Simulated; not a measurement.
# Simulated STM of honeycomb SnS, 3 layers, AB

What would an STM show on honeycomb SnS, 3 layers, AB at several biases?

Main program and level: unnamed code; plane-wave DFT, PBE-D3(BJ), built-in PAW, in the first sound run; inputs show where later runs differ.

**1. Set-up**

The cell holds 6 atoms: 3 S and 3 Sn. Its edges and angles: a = 3.750 Å, b = 3.750 Å, c = 51.780 Å, α = 90.0°, β = 90.0°, γ = 120.0°. Vacuum lies along c.

**2. Relaxing the slab**

The starting cell is a guess, so the in-plane lattice and the atoms are relaxed first, with the slab cut off from its images along the normal.

Input file input.yaml:

```yaml
crystal:
  lattice:
    - [3.75, 0.0, 0.0]
    - [-1.875, 3.2475952642, 0.0]
    - [0.0, 0.0, 51.7800000017]
  atoms:
    - { symbol: S, position: [0.6666666667, 0.3333333333, 0.3997682503] }
    - { symbol: Sn, position: [0.3333333333, 0.6666666667, 0.4279644651] }
    - { symbol: S, position: [0.0, 0.0, 0.4859018926] }
    - { symbol: Sn, position: [0.6666666667, 0.3333333333, 0.5140981074] }
    - { symbol: S, position: [0.6666666667, 0.3333333333, 0.5720355349] }
    - { symbol: Sn, position: [0.3333333333, 0.6666666667, 0.6002317497] }
  periodic: [true, true, false]
kpoints:
  mp_grid: { grid: [9, 9, 1] }
hamiltonian:
  xc: pbe
  dispersion: d3bj
scf:
  occupations: { method: fermi_dirac, width: 0.05 }
  convergence: { dr2_threshold: 1.0e-09 }
relax:
  f_tol: 0.015
  max_steps: 90
  cell: {}
output:
  write_potential: true
  write_density: true
  volumetric_format: npy
```

The run is started by

```
$ dft run input.yaml --threads 4 --pin off --max-ram 6144MiB --backend cpu --events-out ev --progress --plain --runs-dir out
```

Numbers of over 12 decimals in the logs are rounded to 6 here.

What it wrote:

```text
Warning: relax.cell: scf.convergence.dr2_threshold = 1e-9 eV is looser than the 1.4445843017e-10 eV advised for a relaxation that steers and ends on the stress (1e-10 eV for each atom of the cell: 6, times the square of relax.cell.stress_2d_tol = 0.05 N/m over 20.4 Å (the atoms' height at the walk's start and 5 Å past either face), 2.453e-2 GPa, over a crystal's default 0.05). What an SCF threshold leaves in a stress goes as its square root, and in the free energy as the threshold itself, and one threshold admits the most on a small cell: [figures from the program's tests cut] Set scf.convergence.dr2_threshold to 1.4445843017e-10 eV or tighter. [rest of the remark cut]
Engine: dft, x86_64-unknown-linux-gnu
Pseudopotentials: kind: paw
Pseudopotential: S, paw, valence charge 6, recommended cutoff 420 eV (normal), S.paw
Pseudopotential: Sn, paw, valence charge 14, recommended cutoff 420 eV (normal), Sn.paw
Functional definition: PBE
  parameter kappa = 0.804
  parameter beta = 0.066725
  exchange = pbe_x(kappa = kappa, mu = beta*pi^2/3)
  correlation = pbe_c(beta = beta)
Crystal: 6 atoms, lattice volume = 630.602 Å³
Basis set: ecut = 420 eV, 12401 PW (Γ), exchange–correlation on 54×54×720 points (8 copies of the dense FFT grid, shifted against one another)
Bands: 36, of which v1, the nominal top of the filled ones, is band 30 counted from 1 (29 counted from 0)
Symmetry: 6 space group operations
Space group: P3m1 (ITA 156), of the structure as read, at distance tolerance 8.6e-5 Å
k-points: 12 of 81 (time reversal used)
Non-local potential: S, projectors of the file, l = 0: 2, l = 1: 2, l = 2: 2
Non-local potential: Sn, projectors of the file, l = 0: 2, l = 1: 2, l = 2: 2, l = 3: 2
PAW form: soft (Blöchl's): semilocal exchange-correlation on the pseudo side does not see the compensation charge
PAW one-centre angular grid: S, 110 points (default); XC on 64 Gauss nodes
PAW one-centre angular grid: Sn, 590 points (default); XC on 64 Gauss nodes
Initial density: superposition of atomic densities (neutral atoms: chi_scale 0, normalization atom), corrected by the library's trained network
Initial wavefunctions: pseudopotential atomic-orbital guess
Functional: x = pbe(κ = 0.804, μ = 0.219515), c = pbe(β = 0.066725)
SCF iter   1: F=—  HF=-20782.058704 eV  |F-HF|=—  |Δ(HF+E_count)|=         —  Δρ=1.96e-3  dr2=1.83e-1  ethr=1.77e-3  ⟨swp⟩=12.4  Hψ=2726  notcnv=0
preconditioner: auto → LDOS  [insulator: Δε(μ)=0.369 eV  Ē_g=8.010 eV  σ=0.050 eV  W_gap=0.95  n_scr=30 (ndim 8)  ℏωp=8.1 eV  f_vac=0.721  D(μ)=0.12/eV (n_scr^D=2)  ε∞_Penn≈2.0  β→1.0]
SCF iter   2: F=—  HF=-20782.064442 eV  |F-HF|=—  |Δ(HF+E_count)|=   5.74e-3  Δρ=2.69e-3  dr2=2.95e-1  ethr=3.05e-4  ⟨swp⟩=4.2  Hψ=1092  notcnv=0  defer=5
SCF iter   3: F=—  HF=-20782.024857 eV  |F-HF|=—  |Δ(HF+E_count)|=   3.96e-2  Δρ=4.54e-4  dr2=7.94e-3  ethr=3.05e-4  ⟨swp⟩=4.1  Hψ=840  notcnv=0  defer=5
SCF iter   4: F=—  HF=-20782.025087 eV  |F-HF|=—  |Δ(HF+E_count)|=   2.31e-4  Δρ=4.08e-4  dr2=9.14e-3  ethr=1.32e-5  ⟨swp⟩=3.4  Hψ=1004  notcnv=0  defer=4
SCF iter   5: F=—  HF=-20782.024037 eV  |F-HF|=—  |Δ(HF+E_count)|=   1.05e-3  Δρ=7.72e-5  dr2=3.74e-5  ethr=1.32e-5  ⟨swp⟩=2.0  Hψ=538  notcnv=0  defer=5
SCF iter   6: F=—  HF=-20782.024121 eV  |F-HF|=—  |Δ(HF+E_count)|=   8.34e-5  Δρ=3.41e-5  dr2=1.57e-5  ethr=6.23e-8  ⟨swp⟩=3.9  Hψ=1122  notcnv=0  defer=5
SCF iter   7: F=—  HF=-20782.024124 eV  |F-HF|=—  |Δ(HF+E_count)|=   2.94e-6  Δρ=9.75e-6  dr2=1.26e-6  ethr=2.61e-8  ⟨swp⟩=2.7  Hψ=812  notcnv=0  defer=5
SCF iter   8: F=—  HF=-20782.024146 eV  |F-HF|=—  |Δ(HF+E_count)|=   2.27e-5  Δρ=4.17e-6  dr2=4.10e-7  ethr=2.10e-9  ⟨swp⟩=3.0  Hψ=888  notcnv=0  defer=4
SCF iter   9: F=—  HF=-20782.024146 eV  |F-HF|=—  |Δ(HF+E_count)|=   4.87e-8  Δρ=1.64e-6  dr2=4.32e-8  ethr=6.83e-10  ⟨swp⟩=2.8  Hψ=646  notcnv=0  defer=4
SCF iter  10: F=—  HF=-20782.024146 eV  |F-HF|=—  |Δ(HF+E_count)|=   3.43e-8  Δρ=6.23e-7  dr2=3.81e-9  ethr=7.20e-11  ⟨swp⟩=3.2  Hψ=851  notcnv=0  defer=4
SCF iter  11: F=—  HF=-20782.024146 eV  |F-HF|=—  |Δ(HF+E_count)|=   7.30e-9  Δρ=2.14e-7  dr2=1.10e-9  ethr=1.67e-12  ⟨swp⟩=11.8  Hψ=3557  notcnv=0
SCF iter  12: F=-20782.024146 eV  HF=-20782.024146 eV  |F-HF|=4.44e-10  |Δ(HF+E_count)|=  7.82e-10  Δρ=8.64e-8  dr2=1.65e-10  ethr=1.67e-12  ⟨swp⟩=10.2  Hψ=2956  notcnv=0
SCF 1 converged in 12 iterations: F = -20782.024146 eV  dr2 = 1.65e-10
  greatest PAW one-centre occupation: 0.992 electrons in one spin orbital (limit 2), on the Sn atom at site 1 (counted from 0), in its partial waves of l = 2
relax step   1: F+E_penalty+E_count = -20782.02414639 eV  Δ(F+E_penalty+E_count) = +0.000e0 eV  max|allowed force component| = 4.837e-1 eV/Å  Δτ_max = 0.0000 Å  P = +0.287 N/m  Ω = 630.602 Å³  fix = [c, alpha, beta]  reactions: c +0.000 N/m  (12 SCF iters, accepted)
Crystal: 6 atoms, lattice volume = 631.418 Å³
Basis set: ecut = 420 eV, 12413 PW (Γ), exchange–correlation on 54×54×720 points (8 copies of the dense FFT grid, shifted against one another)
Initial density: handed on by an earlier stage of this run
Initial wavefunctions: those handed on with the density
iter 1 solved again at ethr=1.92e-4 eV; its pass at ethr=3.10e-3 eV (dr2=1.15e-1 eV) is discarded
SCF iter   1: F=—  HF=-20782.171443 eV  |F-HF|=—  |Δ(HF+E_count)|=         —  Δρ=3.81e-3  dr2=1.16e-1  ethr=1.92e-4  ⟨swp⟩=3.8  Hψ=3168  notcnv=0  defer=1
preconditioner: auto → LDOS  [insulator: Δε(μ)=0.133 eV  Ē_g=7.985 eV  σ=0.050 eV  W_gap=0.58  n_scr=30 (ndim 8)  ℏωp=8.1 eV  f_vac=0.717  D(μ)=1.40/eV (n_scr^D=10)  ε∞_Penn≈2.0  β→1.0]
SCF iter   2: F=—  HF=-20782.167480 eV  |F-HF|=—  |Δ(HF+E_count)|=   3.96e-3  Δρ=1.67e-3  dr2=3.88e-2  ethr=1.92e-4  ⟨swp⟩=4.4  Hψ=966  notcnv=0  defer=6
SCF iter   3: F=—  HF=-20782.159692 eV  |F-HF|=—  |Δ(HF+E_count)|=   7.79e-3  Δρ=7.33e-4  dr2=1.47e-2  ethr=6.47e-5  ⟨swp⟩=3.8  Hψ=1166  notcnv=0  defer=6
SCF iter   4: F=—  HF=-20782.157329 eV  |F-HF|=—  |Δ(HF+E_count)|=   2.36e-3  Δρ=2.54e-4  dr2=1.39e-3  ethr=2.45e-5  ⟨swp⟩=2.4  Hψ=609  notcnv=0  defer=5
SCF iter   5: F=—  HF=-20782.157021 eV  |F-HF|=—  |Δ(HF+E_count)|=   3.08e-4  Δρ=7.12e-5  dr2=9.22e-5  ethr=2.32e-6  ⟨swp⟩=3.1  Hψ=870  notcnv=0  defer=5
SCF iter   6: F=—  HF=-20782.157027 eV  |F-HF|=—  |Δ(HF+E_count)|=   5.46e-6  Δρ=2.93e-5  dr2=2.88e-5  ethr=1.54e-7  ⟨swp⟩=3.1  Hψ=863  notcnv=0  defer=5
SCF iter   7: F=—  HF=-20782.157027 eV  |F-HF|=—  |Δ(HF+E_count)|=   1.72e-7  Δρ=8.67e-6  dr2=1.40e-6  ethr=4.79e-8  ⟨swp⟩=2.2  Hψ=560  notcnv=0  defer=5
[...]
relax step   6: F+E_penalty+E_count = -20782.19212427 eV  Δ(F+E_penalty+E_count) = -5.484e-4 eV  max|allowed force component| = 1.442e-2 eV/Å  Δτ_max = 0.0443 Å  P = -0.170 N/m  Ω = 632.306 Å³  energy of the carried Pulay correction = -8.200e-5 eV  fix = [c, alpha, beta]  reactions: c -0.000 N/m  (10 SCF iters, accepted)
relax step   7: F+E_penalty+E_count = -20782.19225966 eV  Δ(F+E_penalty+E_count) = -1.354e-4 eV  max|allowed force component| = 9.688e-3 eV/Å  Δτ_max = 0.0139 Å  P = -0.179 N/m  Ω = 631.973 Å³  energy of the carried Pulay correction = -6.599e-5 eV  fix = [c, alpha, beta]  reactions: c -0.000 N/m  (9 SCF iters, accepted)
relax step   8: F+E_penalty+E_count = -20782.19251760 eV  Δ(F+E_penalty+E_count) = -2.579e-4 eV  max|allowed force component| = 7.856e-3 eV/Å  Δτ_max = 0.0206 Å  P = -0.158 N/m  Ω = 630.798 Å³  energy of the carried Pulay correction = -9.451e-6 eV  fix = [c, alpha, beta]  reactions: c -0.000 N/m  (9 SCF iters, accepted)
relax step   9: F+E_penalty+E_count = -20782.19272753 eV  Δ(F+E_penalty+E_count) = -2.099e-4 eV  max|allowed force component| = 1.412e-2 eV/Å  Δτ_max = 0.0120 Å  P = -0.103 N/m  Ω = 629.363 Å³  energy of the carried Pulay correction = +5.976e-5 eV  fix = [c, alpha, beta]  reactions: c -0.000 N/m  (8 SCF iters, accepted)
relax step  10: F+E_penalty+E_count = -20782.19281495 eV  Δ(F+E_penalty+E_count) = -8.742e-5 eV  max|allowed force component| = 3.639e-2 eV/Å  Δτ_max = 0.0154 Å  P = +0.047 N/m  Ω = 627.508 Å³  energy of the carried Pulay correction = +1.495e-4 eV  fix = [c, alpha, beta]  (9 SCF iters, rejected (line search))
relax step  11: F+E_penalty+E_count = -20782.19290212 eV  Δ(F+E_penalty+E_count) = -1.746e-4 eV  max|allowed force component| = 1.249e-2 eV/Å  Δτ_max = 0.0057 Å  P = +0.003 N/m  Ω = 627.498 Å³  energy of the carried Pulay correction = +1.499e-4 eV  fix = [c, alpha, beta]  reactions: c +0.000 N/m  (9 SCF iters, accepted)
Initial wavefunctions: pseudopotential atomic-orbital guess (no wavefunctions were taken with the density)
iter 1 solved again at ethr=1.17e-6 eV; its pass at ethr=3.10e-3 eV (dr2=7.04e-4 eV) is discarded
SCF iter   1: F=—  HF=-20782.192774 eV  |F-HF|=—  |Δ(HF+E_count)|=         —  Δρ=2.68e-6  dr2=1.95e-8  ethr=1.17e-6  ⟨swp⟩=4.5  Hψ=4209  notcnv=0
eigensolver tolerance schedule: the retry pair's looser diagonalisation over-reported the residual by 35995.50 of it (diagonalisation noise at an unbounded share of the residual, at the tolerance the schedule requests for it); recorded, not acted on — ethr = c·dr2/N_el stays at c = 1.0e-1
preconditioner: auto → LDOS  [insulator: Δε(μ)=0.264 eV  Ē_g=7.959 eV  σ=0.050 eV  W_gap=0.86  n_scr=30 (ndim 8)  ℏωp=8.1 eV  f_vac=0.707  D(μ)=0.54/eV (n_scr^D=6)  ε∞_Penn≈2.0  β→1.0]
SCF iter   2: F=—  HF=-20782.192752 eV  |F-HF|=—  |Δ(HF+E_count)|=   2.22e-5  Δρ=2.81e-6  dr2=5.63e-8  ethr=3.26e-11  ⟨swp⟩=6.1  Hψ=1934  notcnv=0
SCF iter   3: F=—  HF=-20782.192752 eV  |F-HF|=—  |Δ(HF+E_count)|=   1.76e-8  Δρ=1.19e-6  dr2=5.65e-9  ethr=3.26e-11  ⟨swp⟩=2.1  Hψ=799  notcnv=0
SCF iter   4: F=—  HF=-20782.192752 eV  |F-HF|=—  |Δ(HF+E_count)|=  5.06e-10  Δρ=7.04e-7  dr2=1.35e-8  ethr=9.42e-12  ⟨swp⟩=3.1  Hψ=904  notcnv=0
SCF iter   5: F=—  HF=-20782.192752 eV  |F-HF|=—  |Δ(HF+E_count)|=   1.14e-9  Δρ=3.55e-7  dr2=2.15e-9  ethr=9.42e-12  ⟨swp⟩=2.8  Hψ=704  notcnv=0
SCF iter   6: F=-20782.192752 eV  HF=-20782.192752 eV  |F-HF|=1.38e-10  |Δ(HF+E_count)|=  9.09e-11  Δρ=5.06e-8  dr2=6.16e-11  ethr=1.67e-12  ⟨swp⟩=13.2  Hψ=3945  notcnv=0
SCF 12 converged in 6 iterations: F = -20782.192752 eV  dr2 = 6.16e-11
relax step  12: F+E_penalty+E_count = -20782.19275170 eV  Δ(F+E_penalty+E_count) = +1.504e-4 eV  max|allowed force component| = 1.245e-2 eV/Å  Δτ_max = 0.0000 Å  P = +0.002 N/m  Ω = 627.498 Å³  fix = [c, alpha, beta]  reactions: c +0.000 N/m  stress off target by 2.49e-3 N/m on what of the cell is left free  SCF on the basis re-selected at this cell (its energy is not comparable with the rows above)  (6 SCF iters)
basis re-selected at this cell: Δ(F+E_penalty+E_count) = +1.504e-4 eV, ΔP = -0.001 N/m vs the last step (what re-selecting the basis moved, of the pressure what is left beyond the Pulay correction that the steps carried, after the strain that the cell walked since its last selection, with what the two solves' SCF thresholds leave and, on support functions, any second-order correction that the steps lacked; it is no m [...]
WARN: The output density's exchange-correlation potential varies sharply where the density is thin. Do not read a vacuum level from v_tot or v_xc, or from such a field of the output density. On a cell that repeats whose density bears no net charge and no dipole along the vacuum's axis use v_es (v_loc + v_h of the components); under efield.dipole_correction with no amplitude use v_es + v_field, which holds any externa [...]
SCF converged after 6 iterations
Free energy (F): -20782.192752 eV
Harris-Foulkes:  -20782.192752 eV  (|F-HF|=1.38e-10)
Internal energy: -20782.187062 eV  (E = F + TS)
E sigma→0 (E₀):  -20782.189907 eV
Entropy (-TS):   -0.005689 eV (-0.948 meV/atom)
Fermi energy:    -4.670812 eV
--- Per-component energies (eV) ---
  E_band       = -1106.295482
  E_kinetic    = 874.871502
  E_local      = -227473.000222  (includes V_loc(G=0)·N_el)
  E_nonlocal   = -11.157200
  E_hartree    = 113562.051200
  E_xc         = -1437.974655
  E_vxc        = -548.118531  (∫ρ·V_xc dr)
  E_paw        = -14205.141748  (= ΣΔE_a)
  E_vpaw       = -1072.994422  (= ΣTr[D̂ρ^β])
  E_aug_tail   = 0.000003  (compensation charges beyond the density's cutoff)
  E_ewald      = 107909.597952
  E_disp       = -1.433895  (pairwise vdW)
  E_smearing   = -0.005689  (= −TS)
  E_closure    = -0.000000  (closes the sum)
  Σ components = -20782.192752   (vs F -20782.192752, Δ=0.00e0)
--- Forces (eV/Å), atoms counted from 1 ---
  atom   1  S     -0.00000000    -0.00000000     0.01174788
  atom   2  Sn    -0.00000000    -0.00000000    -0.01244522
  atom   3  S      0.00000000     0.00000000     0.00831589
  atom   4  Sn    -0.00000000    -0.00000000    -0.00653989
  atom   5  S      0.00000000     0.00000000     0.00067725
  atom   6  Sn    -0.00000000    -0.00000000    -0.00175583
  max |Σ_I F_I| component: 9.79e-8 eV/Å
--- 2D stress c σ (N/m, compression-positive) ---
        0.002495      -0.000000       0.000000
       -0.000000       0.002495      -0.000000
        0.000000      -0.000000       0.000000
  P = ½ c Tr σ = 0.0025 N/m
--- Band table (eV; the first three rows and the last of 12) ---
  k-point 0: bands = [... 26 lower, -6.5731, -5.8110, -5.8110, -4.9378, -4.0865, -3.1609, -1.9082, -1.6417, ... 2 higher]
  k-point 1: bands = [... 26 lower, -6.5116, -6.3699, -5.9602, -4.8167, -3.6013, -2.7314, -1.9315, -1.6631, ... 2 higher]
  k-point 2: bands = [... 26 lower, -7.1588, -6.2991, -6.2444, -4.9349, -3.7064, -2.9379, -2.2817, -1.9930, ... 2 higher]
  k-point 11: bands = [... 26 lower, -7.3329, -7.2783, -6.5647, -5.8220, -4.4580, -3.6737, -2.9786, -2.7580, ... 2 higher]
  the weakly bound empty levels are not read free of the cell's end (no_gap_told)
--- Relaxed structure (11 steps of the walk, 10 accepted, 1 SCFs on fresh bases) ---
  F+E_penalty+E_count = -20782.19275170 eV   max|allowed force component| = 1.245e-2 eV/Å   (the final SCF, on the basis selected at the relaxed cell)
  cell:  # Å, volume = 627.4985 Å³
    - [3.740761, 0, 0]
    - [-1.870381, 3.239594, 0]
    - [0, 0, 51.7800000017]
  atoms:
    - { symbol: S, position: [0.666667, 0.333333, 0.395485] }
    - { symbol: Sn, position: [0.333333, 0.666667, 0.423593] }
    - { symbol: S, position: [-3.5130413271240295e-17, -2.1491942934574216e-17, 0.480838] }
    - { symbol: Sn, position: [0.666667, 0.333333, 0.509311] }
    - { symbol: S, position: [0.666667, 0.333333, 0.581177] }
    - { symbol: Sn, position: [0.333333, 0.666667, 0.609596] }
```

Wall time 2.1 min (4 threads of Intel Xeon Platinum 8259CL at 2.50GHz (Skylake/Cascade Lake), shared host); peak memory 1.1 GiB; 7.6 min of CPU time.

The steps of the relaxation:

| step | energy less that of the first step (eV) | largest force component (eV/Å) | volume (Å³) |
| --- | --- | --- | --- |
| 1 | 0.0000 | 0.4837 | 630.60 |
| 2 | -0.1329 | 0.3555 | 631.42 |
| 3 | -0.1584 | 0.2306 | 632.42 |
| 4 | -0.1663 | 0.0406 | 632.24 |
| 5 | -0.1674 | 0.0273 | 632.39 |
| 6 | -0.1680 | 0.0144 | 632.31 |
| 7 | -0.1681 | 0.0097 | 631.97 |
| 8 | -0.1684 | 0.0079 | 630.80 |
| 9 | -0.1686 | 0.0141 | 629.36 |
| 10 | -0.1687 | 0.0364 | 627.51 |
| 11 | -0.1688 | 0.0125 | 627.50 |
| 12* | -0.1686 | 0.0124 | 627.50 |

Relaxation steps marked * repeat the geometry before them on a plane-wave basis chosen anew for their cell, so energy and pressure can jump there. Relaxation step 10 was tried and not accepted.

Forces are held to the 6 operations that the run works with; a distortion that breaks them can't arise in this run.

| cell as run | before | after | change |
| --- | --- | --- | --- |
| a (Å) | 3.750 | 3.741 | -0.2 % |
| b (Å) | 3.750 | 3.741 | -0.2 % |

The atoms that moved most (Å, along periodic axes as changes of fractional coordinates times the final cell, across vacuum about the mean position):

| atom | dx | dy | dz | length |
| --- | --- | --- | --- | --- |
| Sn6 | 0.000 | 0.000 | 0.485 | 0.485 |
| S5 | 0.000 | 0.000 | 0.473 | 0.473 |
| S3 | 0.000 | 0.000 | -0.262 | 0.262 |
| Sn4 | 0.000 | 0.000 | -0.248 | 0.248 |
| Sn2 | 0.000 | 0.000 | -0.226 | 0.226 |
| S1 | 0.000 | 0.000 | -0.222 | 0.222 |

Final coordinates:

```cif
data_structure
_symmetry_space_group_name_H-M 'P 1'
_symmetry_Int_Tables_number 1
_cell_length_a 3.7408
_cell_length_b 3.7408
_cell_length_c 51.7800
_cell_angle_alpha 90.000
_cell_angle_beta 90.000
_cell_angle_gamma 120.000
_cell_volume 627.50
loop_
_atom_site_label
_atom_site_type_symbol
_atom_site_fract_x
_atom_site_fract_y
_atom_site_fract_z
_atom_site_occupancy
S1 S 0.66667 0.33333 0.39548 1
Sn2 Sn 0.33333 0.66667 0.42359 1
S3 S 0.00000 0.00000 0.48084 1
Sn4 Sn 0.66667 0.33333 0.50931 1
S5 S 0.66667 0.33333 0.58118 1
Sn6 Sn 0.33333 0.66667 0.60960 1
```

This step gave:

```
energy at zero smearing : -20782.1899 eV
```

The lattice constant a goes from 3.750 to 3.741 Å.

[end of part 1 of 4]

[Logs are printed without paths, hosts, clocks, repeated set-up lines and the standing remarks that a program may print on its own settings, such as how far it seeks lower states.]

[Hosts, paths, dates, database ids (printed as entryN), source tags and the programs' standing remarks are cut or masked in the printed files.]
